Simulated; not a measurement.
# InGa5As6 (zincblende [001] superlattice): band gap by G0W0 on PBEsol, part 3 of 3

Wanted: the gap of InGa5As6 (zincblende [001] superlattice) with a many-body correction, and the time that it takes.

PBEsol, then G0W0 on it, plane waves, PAW. Known limits of the many-body steps: finite bands, screening cutoff and k mesh; no spin-orbit coupling in G0W0; d shells not analysed; large ε∞ on the G0W0 mesh.

So far. Step 3 (The PBEsol band structure): Over mesh and path the gap is 0.182 eV, direct, at k = Γ. Step 4 (One-shot GW): Over 12 of 18 irreducible mesh points the G0W0 gap is 0.905 eV, direct, at k = Γ. The PBEsol gap of this run on the mesh is 0.176 eV. The two states that bound the G0W0 gap lie that far apart at the start, so the correction of the gap is 0.905 − 0.176 = +0.729 eV. The start of this run differs from the step before in mesh (6×6×2 and 4×4×2) and occupations.

In doubt: masses and optical values from hybrid runs of this build are listed as unsure (in some of the runs), which bears on the screening that GW takes from such a start.

### Step 5. Spin-orbit coupling in PBEsol

This run has two-component orbitals with spin-orbit coupling.

This step: DFT, PBEsol with spin-orbit coupling, plane waves, PAW; PAW set soft_1.

File input.yaml:

```yaml
crystal:
  lattice:
    - [4.0514542799, 0.0, 0.0]
    - [0.0, 4.0522658251, 0.0]
    - [0.0, 0.0, 17.1996840665]
  atoms:
    - { symbol: In, position: [0.0, 0.0, 0.0502204666] }
    - { symbol: As, position: [0.5, 0.0, 0.1447624294] }
    - { symbol: Ga, position: [0.5, 0.5, 0.2252626828] }
    - { symbol: As, position: [0.0, 0.5, 0.3065850392] }
    - { symbol: Ga, position: [0.0, 0.0, 0.3877817356] }
    - { symbol: As, position: [0.5, 0.0, 0.4690004033] }
    - { symbol: Ga, position: [0.5, 0.5, 0.5501807665] }
    - { symbol: As, position: [0.0, 0.5, 0.6313782432] }
    - { symbol: Ga, position: [0.0, 0.0, 0.7126023475] }
    - { symbol: As, position: [0.5, 0.0, 0.7938317561] }
    - { symbol: Ga, position: [0.5, 0.5, 0.8751659697] }
    - { symbol: As, position: [0.0, 0.5, 0.9556988446] }
kpoints:
  mp_grid: { grid: [6, 6, 2] }
  band_path:
    path:
      - [0.0, 0.0, 0.0]
      - [0.5, 0.0, 0.0]
      - [0.5, 0.5, 0.0]
      - [0.0, 0.5, 0.0]
      - [0.0, 0.0, 0.5]
      - [0.5, 0.0, 0.5]
      - [0.5, 0.5, 0.5]
      - [0.0, 0.5, 0.5]
    npoints: 1
hamiltonian:
  xc: pbesol
  pseudopotentials: { kind: paw_fr, paw: { folder: soft_1 }, xc_functional: pbe }
scf:
  occupations: { method: fermi_dirac, width: 0.02 }
  n_extra_bands: 16
magnetization:
  noncollinear: true
  spin_orbit: true
output:
  eigenvalues: true
  forces: true
  stress: true
```

Command:

```bash
$ dft run input.yaml --threads 3 --pin off --max-ram 92160MiB --backend cuda --events-out ev --progress --plain --runs-dir out --devices 1 --max-vram 13GiB
```

Numbers of over 12 decimals in the logs are rounded to 6 here.

The log of the run:

```text
[...]
GPUs: using 1 of 1 available (devices: 1).
[...]
non-collinear run that drives no moment, with spin-orbit: no starting moment large enough to seed its density (crystal.atoms[].spin), no starting occupations that ask for one, no magnetisation constraint and no magnetic field, so the semilocal B_xc is pinned to zero
[...]
GPU FFT provider: cuFFT
GPU libraries: cuBLAS 13.8.2, cuFFT 12.4.0, cuSOLVER 12.3.4
Crystal: 12 atoms, lattice volume = 282.377 Å³
Basis set: ecut = 420 eV, 5545 PW (Γ), exchange–correlation on 60×60×240 points (8 copies of the dense FFT grid, shifted against one another)
Bands: 184, of which v1, the nominal top of the filled ones, is band 168 counted from 1 (167 counted from 0)
Symmetry: 4 space group operations + 4 with time reversal
[...]
k-points: 32 of 72
Projection manifold: j_resolved (fully-relativistic pseudo-atomic orbitals)
[...]
GPU buffer pool allocated for 108000 grid points (all kernels)
[...]
SCF iter   1: F=—  HF=-53126.739725 eV  |F-HF|=—  |Δ(HF+E_count)|=         —  Δρ=4.04e-2  dr2=3.01e0  dr2_m=0.00e0 (ungated)  ethr=3.10e-3  |M|=0.00e0 ∫|m|=0.00e0 μB  |m|>n=0.0e0 m-floor=0.0e0 τ_xc=0.0e0  β_m=0.30  ⟨swp⟩=6.2  Hψ=26795  notcnv=0  defer=4
[...]
spin=Noncollinear: Resta preconditioning applied to the charge; magnetization (m_x, m_y, m_z) channels mix plain (no charge-response kernel on spin).
[...]
site 11: m = (+0.0000, +0.0000, +0.0000) μB, |m| = 0.0000 μB  (R = 1.01 Å)
Free energy (F): -53126.052422 eV
[...]
Internal energy: -53126.051941 eV  (E = F + TS)
E sigma→0 (E₀):  -53126.052181 eV
Entropy (-TS):   -0.000481 eV (-0.040 meV/atom)
Fermi energy:    7.874312 eV
[...]
--- Forces (eV/Å), atoms counted from 1 ---
  atom   1  In    -0.00000000     0.00000000    -0.00026362
  atom   2  As     0.00000000    -0.00000000    -0.00608837
  atom   3  Ga    -0.00000000    -0.00000000    -0.00690463
  atom   4  As     0.00000000    -0.00000000     0.00084206
  atom   5  Ga     0.00000000     0.00000000    -0.00041763
  atom   6  As    -0.00000000     0.00000000     0.00112751
  atom   7  Ga     0.00000000    -0.00000000     0.00020415
  atom   8  As     0.00000000    -0.00000000     0.00131403
  atom   9  Ga    -0.00000000    -0.00000000    -0.00006962
  atom  10  As     0.00000000     0.00000000     0.00049031
  atom  11  Ga     0.00000000     0.00000000     0.00515704
  atom  12  As    -0.00000000     0.00000000     0.00460757
  max |Σ_I F_I| component: 1.20e-6 eV/Å
--- Stress (GPa, compression-positive) ---
       -0.009448       0.000000      -0.000000
        0.000000      -0.031261       0.000000
       -0.000000       0.000000      -0.013064
  P = ⅓ Tr σ = -0.0179 GPa (-0.179 kbar)
--- Band table (eV; the first three rows and the last of 32) ---
  k-point 0: bands = [... 164 lower, 7.7938, 7.7938, 7.8349, 7.8349, 7.9106, 7.9106, 8.9751, 8.9751, ... 12 higher]
  k-point 1: bands = [... 164 lower, 7.4927, 7.4927, 7.5650, 7.5650, 8.9502, 8.9502, 8.9538, 8.9538, ... 12 higher]
  k-point 2: bands = [... 164 lower, 7.0585, 7.0731, 7.6350, 7.6360, 9.2359, 9.2430, 9.3677, 9.3849, ... 12 higher]
  k-point 31: bands = [... 164 lower, 4.9625, 4.9625, 4.9680, 4.9680, 9.5275, 9.5275, 9.5548, 9.5548, ... 12 higher]
[key lines of the parts left out:]
SCF converged after 10 iterations
Magnetization: |M| = 0.0000 μB,  M = (+0.0000, +0.0000, +0.0000) μB
```

It took 17 s on 1 × NVIDIA H100 80GB HBM3 (shared by 6 runs) with 3 threads of AMD EPYC 7R13 (Zen 3), shared host; peak memory 1.4 GiB.

This step gave:

```
pressure             : -0.01792 GPa
gap                  : 0.07566 eV
valence top at       : Γ
conduction bottom at : Γ
least direct gap     : 0.07566 eV
```

Over mesh and listed points the gap is 0.076 eV, direct, at k = Γ. A gap this narrow can be one between bands that have crossed; their order was not checked. It is no wider than five times the smearing of 0.02 eV. PBEsol+SOC against PBEsol: 0.076 − 0.182 = −0.106 eV, with the same mesh, set of files (read in its fully relativistic form for the spin-orbit run) and cutoff, and both edges at the same k points. The spin-orbit run sees mesh and listed points alone, so its gap is an upper bound: the coupling can move an edge off these points, the more so as this crystal has no centre of inversion, and the change over the zone, its sign included where it is small, is not known. The order of the bands was not checked, so with a gap cut this far they may have crossed.

### Step 6. Side by side

Each gap is the least one over the points named; times are wall times on shared hosts, not benchmarks. A G0W0 time includes the run's own self-consistent start. Runs with listed points see these and the mesh alone, so an edge that moves elsewhere is missed. Rows marked * are further runs, not shown as steps, whose inputs differ from the G0W0 step on the same start in the columns given; solver thresholds can differ too.

```tsv
level	mesh	files, cutoff	bands summed, screening	points	gap (eV)	valence top	conduction bottom	least direct gap (eV)	time
PBEsol	6×6×2	soft_1 PAW, 420 eV	-	mesh and path	0.182	Γ	Γ	0.182	23 s
PBEsol+SOC	6×6×2	soft_1 PAW, 420 eV	-	mesh and listed points	0.076	Γ	Γ	0.076	17 s
G0W0@PBEsol*	4×4×2	soft_1 PAW, 420 eV	382, 60 eV	12 of 18 irreducible mesh points	0.994	Γ	Γ	0.994	41 s
G0W0@PBEsol	4×4×2	soft_1 PAW, 420 eV	1261, 150 eV	12 of 18 irreducible mesh points	0.905	Γ	Γ	0.905	2.5 min
```

### Step 7. Results

```
PBEsol gap over mesh and path                         : 0.182 eV, direct, at k = Γ
G0W0@PBEsol gap over 12 of 18 irreducible mesh points : 0.905 eV, direct, at k = Γ
PBEsol+SOC gap over mesh and listed points            : 0.076 eV
GW settings                                           : 4×4×2 mesh, 1177 empty bands, screening to 150 eV, PAW set soft_1 files
known limits                                          : finite bands, screening cutoff and k mesh; no spin-orbit coupling in G0W0; d shells not analysed; large ε∞ on the G0W0 mesh
```

In words: Over 12 of 18 irreducible mesh points the G0W0 gap is 0.905 eV, direct, at k = Γ. The PBEsol gap of this run on the mesh is 0.176 eV. The two states that bound the G0W0 gap lie that far apart at the start, so the correction of the gap is 0.905 − 0.176 = +0.729 eV. The valence state moves by 7.279 − 7.741 = −0.462 eV and the conduction state by 8.183 − 7.917 = +0.266 eV, on the run's own scale; with 382 bands the edge states move by −0.058 and +0.760 eV, so the split between the edges depends on the bands and cutoff. Both edges that PBEsol shows over mesh and path lie at k points where levels were corrected. Levels at other points were not corrected, so a lower G0W0 gap elsewhere in the zone is not ruled out. From 382 bands and 60 eV to 1261 bands and 150 eV the gap moves by 0.905 − 0.994 = −0.089 eV; bands and screening cutoff rise together, so their parts are not told apart. Two runs can't test a law of convergence, so the limit is not known. G0W0 on other starts in this series, not shown as steps and not all at these settings: 1.448 eV on HSE06 (4×4×2, soft_1 PAW, 631 bands, 90 eV). PBEsol+SOC against PBEsol: 0.076 − 0.182 = −0.106 eV, with the same mesh, set of files (read in its fully relativistic form for the spin-orbit run) and cutoff, and both edges at the same k points. The spin-orbit run sees mesh and listed points alone, so its gap is an upper bound: the coupling can move an edge off these points, the more so as this crystal has no centre of inversion, and the change over the zone, its sign included where it is small, is not known. The order of the bands was not checked, so with a gap cut this far they may have crossed. What spin-orbit coupling does to the G0W0 levels was not computed, so no sum with the G0W0 gap is formed. The G0W0 runs are scalar-relativistic. One-shot GW is known to converge slowly in bands for compounds with shallow d shells. The cell holds Ga and In; the filling of the d shell and its place against the gap were not analysed here. The largest eigenvalue of the RPA ε∞ is large: 824 in G0W0@PBEsol (4×4×2, 1261 bands) and 822 in G0W0@PBEsol (4×4×2, 382 bands). A coarse mesh can overstate it where a direct gap is narrow; the runs shown don't test that. No pair of G0W0 runs that differ in the mesh alone is shown (4×4×2 is a supercell whose nearest images lie 16 Å apart), so the error from the mesh is not known here. G0W0 is shown with one set of atomic data (soft_1 PAW), so the error from the files is not known here.

[Paths, hosts, dates, memory and timing lines, banners, echoed tables and standing remarks are left out of the program output.]

[Logs are printed without paths, hosts, clocks, repeated set-up lines and the standing remarks that a program may print on its own settings, such as how far it seeks lower states.]

[Runs of the session that timed out or met a known fault of the program may be left out.]

[Cells called generated may have been cut or substituted from an entry of the Crystallography Open Database or the Materials Project.]

[Hosts, paths, dates, database ids (printed as entryN), source tags and the programs' standing remarks are cut or masked in the printed files.]

[Where an RPA ε∞ is given, it is that of the G0W0 mesh and is not shown converged in it. Names of k-points follow the symmetry that the program found, which can be lower than the space group named. Band edges on a path are those of the sampled points; other points can move an edge, and change direct to indirect where valleys lie close.]

[Hybrid gaps are those of their k-mesh and are not shown converged in it.]
